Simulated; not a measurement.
# Li2AsPN4 (built on the sites of a database entry of LiPN2): the cell at rest

Task: relax Li2AsPN4 (built on the sites of a database entry of LiPN2) tightly.

Method: DFT PBEsol, scalar-relativistic, plane waves, norm-conserving pseudopotentials.

Report form: the programs' logs are mostly left out.

The structure was built from a prototype and need not be the compound's stable phase.

## Step 1: Starting point

The structure is tetragonal, space group I-4 (No. 82). The conventional cell has a = 4.643 Å, b = 4.643 Å, c = 7.224 Å, α = 90.00°, β = 90.00°, γ = 90.00°. Nearest to Li lie 4 N at 2.12 Å. As has 4 N at 1.67 Å nearest. P has 4 N at 1.67 Å nearest. N has 1 P at 1.67 Å and 1 As at 1.67 Å and 2 Li at 2.12 Å nearest. Farther neighbours and most contacts between anions are not listed.

As a file:

```cif
data_structure
_symmetry_space_group_name_H-M 'P 1'
_symmetry_Int_Tables_number 1
_cell_length_a 4.8811
_cell_length_b 4.8811
_cell_length_c 4.8811
_cell_angle_alpha 123.201
_cell_angle_beta 123.201
_cell_angle_gamma 84.540
_cell_volume 77.87
loop_
_atom_site_label
_atom_site_type_symbol
_atom_site_fract_x
_atom_site_fract_y
_atom_site_fract_z
_atom_site_occupancy
Li1 Li 0.50000 0.50000 0.00000 1
Li2 Li 0.25000 0.75000 0.50000 1
As3 As 0.00000 0.00000 0.00000 1
P4 P 0.75000 0.25000 0.50000 1
N5 N 0.37500 0.29490 0.41990 1
N6 N 0.70510 0.12500 0.08010 1
N7 N 0.87500 0.95510 0.58010 1
N8 N 0.04490 0.62500 0.91990 1
```

## Step 2: Probe on a coarse mesh

A quick single point on a coarse mesh tells whether the cell has a gap and how far it is from rest, which sets the k mesh and smearing that follow.

Input file input.yaml:

```yaml
crystal:
  lattice:
    - [-2.32155, 2.32155, 3.61198]
    - [2.32155, -2.32155, 3.61198]
    - [2.32155, 2.32155, -3.61198]
  atoms:
    - { symbol: Li, position: [0.5, 0.5, 0.0] }
    - { symbol: Li, position: [0.25, 0.75, 0.5] }
    - { symbol: As, position: [0.0, 0.0, 0.0] }
    - { symbol: P, position: [0.75, 0.25, 0.5] }
    - { symbol: "N", position: [0.375, 0.2949, 0.4199] }
    - { symbol: "N", position: [0.7051, 0.125, 0.0801] }
    - { symbol: "N", position: [0.875, 0.9551, 0.5801] }
    - { symbol: "N", position: [0.0449, 0.625, 0.9199] }
kpoints:
  mp_grid: { grid: [6, 6, 6] }
hamiltonian:
  xc: pbesol
  pseudopotentials: { kind: nc }
scf:
  occupations: { method: gaussian, width: 0.1 }
output:
  forces: true
  stress: true
  eigenvalues: true
```

The run is started by

```bash
dft run input.yaml --threads 8 --pin off --max-ram 14336MiB --backend cpu --events-out ev --progress --plain --runs-dir out
```

Wall time 2.8 s (8 threads of AMD EPYC 7R43, shared host); peak memory 0.82 GiB.

This step gave:

```yaml
pressure: 15.33 GPa
gap_on_the_k_mesh: 3.855 eV
volume_per_atom: 9.734 Å³
direct_gap_on_mesh: 4.459 eV
```

The coarse mesh shows a gap of 3.86 eV and a pressure of 15.3 GPa.

## Step 3: Rough relaxation

A rough relaxation comes first, because large forces or stress need no tight tolerances yet.

input.yaml, as its differences from that of step 2:

```diff
@@ -25 +25,6 @@
   eigenvalues: true
+relax:
+  adjacent_minimum: "off"
+  f_tol: 0.05
+  max_steps: 80
+  cell: { stress_tol: 0.5 }
```

Wall time 18 s (8 threads); peak memory 1 GiB.

Relaxation path:

```
step  energy less that of the first step (eV)  largest force component (eV/Å)  pressure (GPa)  volume (Å³)
   1                                   0.0000                          3.5742           15.33        77.87
   2                                  -0.7561                          1.5009            5.85        79.86
   3                                  -0.9766                          0.3572            1.46        80.69
   4                                  -1.0009                          0.1326            0.39        80.56
   5                                  -1.0033                          0.0081            0.05        80.36
  6*                                  -1.0044                          0.0082            0.10        80.36
```

Relaxation steps marked * repeat the geometry before them on a plane-wave basis chosen anew for their cell, so energy and pressure can jump there.

Forces are held to the 4 operations that the run works with; a distortion that breaks them can't arise in this run.

| conventional cell, symmetrised | before | after | change |
| --- | --- | --- | --- |
| a (Å) | 4.643 | 4.628 | -0.3 % |
| b (Å) | 4.643 | 4.628 | -0.3 % |
| c (Å) | 7.224 | 7.504 | +3.9 % |
| volume (Å³/atom) | 9.73 | 10.04 | +3.2 % |

The atoms that moved most (Å, as changes of fractional coordinates times the final cell):

| atom | dx | dy | dz | length |
| --- | --- | --- | --- | --- |
| N8 | -0.068 | 0.075 | -0.049 | 0.113 |
| N5 | 0.075 | 0.068 | 0.049 | 0.113 |
| N6 | 0.068 | -0.075 | -0.049 | 0.113 |
| N7 | -0.075 | -0.068 | 0.049 | 0.113 |

The relaxed structure:

```xyz
8
Lattice="-2.3139 2.3139 3.7521 2.3139 -2.3139 3.7521 2.3139 2.3139 -3.7521" Properties=species:S:1:pos:R:3 pbc="T T T"
Li    0.0000    0.0000    3.7521
Li    2.3139    0.0000    1.8761
As    0.0000    0.0000    0.0000
P     0.0000    2.3139    1.8761
N     0.8617    1.2249    0.9867
N    -1.0890    1.4522    2.7654
N     1.4522    1.0890    4.7388
N     3.4029    0.8617   -0.9867
```

This step gave:

```
pressure           : 0.09998 GPa
gap on the k-mesh  : 3.697 eV
volume per atom    : 10.04 Å³
direct gap on mesh : 4.232 eV
```

In this step the volume went from 9.73 to 10.04 Å³/atom.

## Step 4: Bringing the structure to rest

Harmonic phonons are second derivatives at a point where the forces vanish, and they are wanted at zero stress, so atoms and cell are relaxed first.

Input file input.yaml:

```yaml
crystal:
  lattice:
    - [-2.3139228629, 2.3139228629, 3.752107473]
    - [2.3139228629, -2.3139228629, 3.752107473]
    - [2.3139228629, 2.3139228629, -3.752107473]
  atoms:
    - { symbol: Li, position: [0.5, 0.5, 0.0] }
    - { symbol: Li, position: [0.25, 0.75, 0.5] }
    - { symbol: As, position: [0.0, 0.0, 0.0] }
    - { symbol: P, position: [0.75, 0.25, 0.5] }
    - { symbol: "N", position: [0.396179223, 0.3176982065, 0.4508987993] }
    - { symbol: "N", position: [0.6823017935, 0.1332005927, 0.0784810165] }
    - { symbol: "N", position: [0.8667994073, 0.9452804237, 0.5491012007] }
    - { symbol: "N", position: [0.0547195763, 0.603820777, 0.9215189835] }
kpoints:
  mp_grid: { grid: [6, 6, 6] }
hamiltonian:
  xc: pbesol
  pseudopotentials: { kind: nc }
scf:
  occupations: { method: gaussian, width: 0.02 }
output:
  forces: true
  stress: true
  eigenvalues: true
  write_density: true
  write_potential: true
  elf: true
  volumetric_format: npy
relax:
  adjacent_minimum: "off"
  f_tol: 0.005
  max_steps: 80
  cell: { stress_tol: 0.05 }
```

The job ended after 13 s (8 threads; peak memory 1 GiB; 1.7 min of CPU time).

Step by step:

```
step  energy less that of the first step (eV)  largest force component (eV/Å)  pressure (GPa)  volume (Å³)
   1                                   0.0000                          0.0081            0.10        80.36
   2                                   0.0000                          0.0050            0.04        80.38
   3                                  -0.0001                          0.0010           -0.01        80.39
  4*                                  -0.0001                          0.0010           -0.01        80.39
```

Relaxation steps marked * repeat the geometry before them on a plane-wave basis chosen anew for their cell, so energy and pressure can jump there.

Forces are held to the 4 operations that the run works with; a distortion that breaks them can't arise in this run.

| conventional cell, symmetrised | before | after | change |
| --- | --- | --- | --- |
| a (Å) | 4.628 | 4.624 | -0.1 % |
| b (Å) | 4.628 | 4.624 | -0.1 % |
| c (Å) | 7.504 | 7.519 | +0.2 % |
| volume (Å³/atom) | 10.04 | 10.05 | +0.0 % |

The relaxed structure:

```cif
data_structure
_symmetry_space_group_name_H-M 'P 1'
_symmetry_Int_Tables_number 1
_cell_length_a 4.9825
_cell_length_b 4.9825
_cell_length_c 4.9825
_cell_angle_alpha 124.702
_cell_angle_beta 124.702
_cell_angle_gamma 82.032
_cell_volume 80.39
loop_
_atom_site_label
_atom_site_type_symbol
_atom_site_fract_x
_atom_site_fract_y
_atom_site_fract_z
_atom_site_occupancy
Li1 Li 0.50000 0.50000 0.00000 1
Li2 Li 0.25000 0.75000 0.50000 1
As3 As 0.00000 0.00000 0.00000 1
P4 P 0.75000 0.25000 0.50000 1
N5 N 0.39616 0.31786 0.45104 1
N6 N 0.68214 0.13318 0.07831 1
N7 N 0.86682 0.94513 0.54896 1
N8 N 0.05487 0.60384 0.92169 1
```

This step gave:

```
pressure           : -0.005231 GPa
gap on the k-mesh  : 3.696 eV
volume per atom    : 10.05 Å³
direct gap on mesh : 4.231 eV
```

Electrostatic potential energy in the ac plane of the conventional cell at fractional y = 0.000, with atoms of Li and As and P within 0.2 Å of it. With pseudopotentials it is smooth inside the atoms' cores, unlike the true potential.

Ten even steps from '_' (-59 eV) to '@' (12 eV), each cell a mean:
```
__..++%%@@@@@@@@@@@@@@##--__
--++##%%@@@@@@@@@@@@@@%%**==
##%%%%@@@@%%%%%%%%%%@@%%%%##
@@@@@@@@%%**==--++%%%%@@@@@@
@@@@@@@@%%==____..**%%@@@@@@
@@@@@@@@##--______**%%@@@@@@
@@@@@@@@%%++..__--##@@@@@@@@
@@@@@@@@@@%%****##%%@@@@@@@@
@@@@@@@@@@@@@@%%@@@@@@@@@@@@
##%%@@@@@@@@@@@@@@@@@@@@%%##
==**%%@@@@@@@@@@@@@@@@@@%%++
++##@@@@@@@@@@@@@@@@@@@@%%**
%%%%@@@@@@@@@@@@@@@@@@@@@@%%
@@@@@@@@@@@@@@@@@@@@@@@@@@@@
@@@@@@@@@@@@%%%%%%@@@@@@@@@@
@@@@@@@@@@%%**++##@@@@@@@@@@
@@@@@@@@@@%%++==**%%@@@@@@@@
@@@@@@@@@@%%##**%%@@@@@@@@@@
%%@@@@@@@@@@@@%%@@@@@@@@@@%%
++**%%@@@@@@@@@@@@@@@@%%##**
..--**%%@@@@@@@@@@@@@@%%++::
__..++%%@@@@@@@@@@@@@@##--__
```
Columns run along a (4.6 Å; values clipped at the 3rd and 97th percentile), rows up along c (7.5 Å), edges of the conventional cell, whose origin can differ from the input's. Atoms in or near the plane, at fractional coordinates: Li at (0.00, 0.50), Li at (0.50, 0.25), As at (0.00, 0.00), P at (0.50, 0.75).

Valence density in the ac plane of the conventional cell at fractional y = 0.000, with atoms of Li and As and P within 0.2 Å of it. It is the smooth field of the valence electrons, not physical close to the nuclei.

Values in e/Å³, 22 rows by 14 columns, each cell a mean:
```
12  9  1  0  0  0  0  0  0  0  0  1  3 13
 5  2  1  1  0  0  0  0  0  0  1  1  1  3
 0  1  1  1  1  1  0  0  1  1  1  1  1  0
 0  0  0  1  1  1  1  1  1  1  1  0  0  0
 0  0  0  0  1  1  0  0  1  1  1  0  0  0
 0  0  0  0  0  1  0  0  0  1  0  0  0  0
 0  0  0  0  0  1  1  0  1  1  0  0  0  0
 0  0  0  0  0  1  1  1  1  0  0  0  0  0
 0  0  0  0  0  0  0  0  0  0  0  0  0  0
 2  0  0  0  0  0  0  0  0  0  0  0  0  1
12  2  0  0  0  0  0  0  0  0  0  0  0  6
 7  1  0  0  0  0  0  0  0  0  0  0  0  3
 0  0  0  0  0  0  0  0  0  0  0  0  0  0
 0  0  0  0  0  0  0  0  0  0  0  0  0  0
 0  0  0  0  0  0  0  0  0  0  0  0  0  0
 0  0  0  0  0  0  3  6  1  0  0  0  0  0
 0  0  0  0  0  0  6 12  2  0  0  0  0  0
 0  0  0  0  0  0  1  2  0  0  0  0  0  0
 0  0  0  0  0  0  0  0  0  0  0  0  0  0
 1  1  0  0  0  0  0  0  0  0  0  0  0  1
11  5  1  0  0  0  0  0  0  0  0  0  2  9
 4 12  1  0  0  0  0  0  0  0  0  1  5 12
```
Columns run along a (4.6 Å), rows up along c (7.5 Å), edges of the conventional cell, whose origin can differ from the input's. Atoms in or near the plane, at fractional coordinates: Li at (0.00, 0.50), Li at (0.50, 0.25), As at (0.00, 0.00), P at (0.50, 0.75).

ELF in the ac plane of the conventional cell at fractional y = 0.000, with atoms of Li and As and P within 0.2 Å of it. It is the smooth field of the valence electrons, not physical close to the nuclei.

Values, 22 rows by 14 columns, each cell a mean:
```
0.23 0.36 0.27 0.46 0.36 0.23 0.11 0.09 0.17 0.30 0.43 0.40 0.25 0.35
0.29 0.27 0.48 0.60 0.54 0.43 0.26 0.22 0.35 0.49 0.57 0.59 0.34 0.25
0.28 0.41 0.57 0.62 0.64 0.63 0.47 0.40 0.57 0.65 0.62 0.61 0.51 0.33
0.22 0.32 0.46 0.57 0.69 0.73 0.46 0.35 0.65 0.73 0.63 0.52 0.40 0.26
0.08 0.16 0.28 0.42 0.59 0.54 0.19 0.06 0.36 0.62 0.51 0.34 0.21 0.11
0.03 0.06 0.13 0.24 0.40 0.32 0.06 0.02 0.14 0.41 0.31 0.16 0.08 0.04
0.02 0.05 0.12 0.22 0.39 0.46 0.26 0.18 0.36 0.46 0.29 0.15 0.07 0.03
0.02 0.07 0.22 0.36 0.49 0.56 0.47 0.41 0.53 0.54 0.42 0.28 0.13 0.03
0.07 0.04 0.22 0.46 0.51 0.46 0.35 0.32 0.41 0.50 0.50 0.36 0.12 0.06
0.72 0.25 0.08 0.32 0.40 0.30 0.17 0.14 0.23 0.36 0.39 0.22 0.11 0.53
0.97 0.71 0.04 0.10 0.17 0.13 0.07 0.06 0.10 0.16 0.17 0.07 0.26 0.96
0.94 0.58 0.04 0.05 0.06 0.05 0.03 0.03 0.04 0.06 0.07 0.04 0.18 0.85
0.35 0.13 0.06 0.11 0.10 0.05 0.02 0.02 0.04 0.08 0.12 0.10 0.04 0.24
0.02 0.04 0.12 0.20 0.15 0.05 0.03 0.02 0.03 0.10 0.19 0.18 0.08 0.02
0.02 0.05 0.11 0.15 0.09 0.05 0.27 0.35 0.10 0.05 0.13 0.12 0.07 0.03
0.02 0.04 0.07 0.08 0.04 0.20 0.82 0.93 0.54 0.03 0.06 0.07 0.05 0.03
0.04 0.07 0.12 0.12 0.05 0.27 0.95 0.98 0.70 0.04 0.08 0.11 0.08 0.05
0.12 0.17 0.24 0.26 0.13 0.09 0.56 0.70 0.32 0.06 0.21 0.26 0.20 0.14
0.27 0.31 0.35 0.33 0.23 0.07 0.06 0.11 0.05 0.14 0.30 0.36 0.34 0.28
0.23 0.26 0.36 0.30 0.19 0.08 0.02 0.02 0.04 0.13 0.25 0.35 0.32 0.25
0.34 0.30 0.24 0.25 0.12 0.05 0.03 0.02 0.04 0.08 0.19 0.28 0.23 0.35
0.08 0.41 0.19 0.29 0.17 0.09 0.04 0.04 0.07 0.13 0.25 0.26 0.30 0.24
```
Columns run along a (4.6 Å), rows up along c (7.5 Å), edges of the conventional cell, whose origin can differ from the input's. Atoms in or near the plane, at fractional coordinates: Li at (0.00, 0.50), Li at (0.50, 0.25), As at (0.00, 0.00), P at (0.50, 0.75).

In this step the volume went from 10.04 to 10.05 Å³/atom.

## Step 5: Tight relaxation

Phonons need a cell at rest on their own settings, so the relaxation is repeated with tight tolerances on forces and stress, using the mesh and the filling of the phonon run that follows.

Input file input.yaml:

```yaml
crystal:
  lattice:
    - [-2.3121223316, 2.3121223316, 3.759402122]
    - [2.3121223316, -2.3121223316, 3.759402122]
    - [2.3121223316, 2.3121223316, -3.759402122]
  atoms:
    - { symbol: Li, position: [0.5, 0.5, 0.0] }
    - { symbol: Li, position: [0.25, 0.75, 0.5] }
    - { symbol: As, position: [0.0, 0.0, 0.0] }
    - { symbol: P, position: [0.75, 0.25, 0.5] }
    - { symbol: "N", position: [0.3961643993, 0.317855044, 0.4510353066] }
    - { symbol: "N", position: [0.682144956, 0.1331802626, 0.0783093554] }
    - { symbol: "N", position: [0.8668197374, 0.9451290928, 0.5489646934] }
    - { symbol: "N", position: [0.0548709072, 0.6038356007, 0.9216906446] }
kpoints:
  mp_grid: { grid: [8, 8, 8] }
hamiltonian:
  xc: pbesol
  pseudopotentials: { kind: nc }
scf:
  occupations: { method: fixed }
output:
  forces: true
  stress: true
  eigenvalues: true
relax:
  adjacent_minimum: "off"
  f_tol: 0.001
  max_steps: 60
  cell: { stress_tol: 0.01 }
```

Elapsed: 15 s, on 8 threads; peak memory 1.2 GiB; 1.9 min of CPU time.

Little changed from the start: no atom moved by 0.005 Å and no cell edge by 0.1 %.

This step gave:

```yaml
pressure: -0.005203 GPa
```

The largest force component left is 0.95 meV/Å and the pressure is -0.005 GPa, within the tolerances set. The cell now holds 10.05 Å³/atom.

## Step 6: Summary of results

```yaml
space_group_after_relaxation_within_0p01_a: I-4
lattice_constant_a: 4.624 Å
lattice_constant_b: 4.624 Å
lattice_constant_c: 7.519 Å
volume_per_atom: 10.0 Å³
gap_on_the_k_mesh: 3.70 eV
```

The largest force component left is 0.95 meV/Å and the pressure is -0.005 GPa, within the tolerances set. The cell now holds 10.05 Å³/atom. The relaxation keeps the symmetry of its start, so it says nothing on stability against lower symmetry. The starting cell was built on a prototype and not taken from a measurement, so the phase need not exist.

[Logs are printed without paths, hosts, clocks, repeated set-up lines and the standing remarks that a program may print on its own settings, such as how far it seeks lower states.]

[Hosts, paths, dates, database ids (printed as entryN), source tags and the programs' standing remarks are cut or masked in the printed files.]
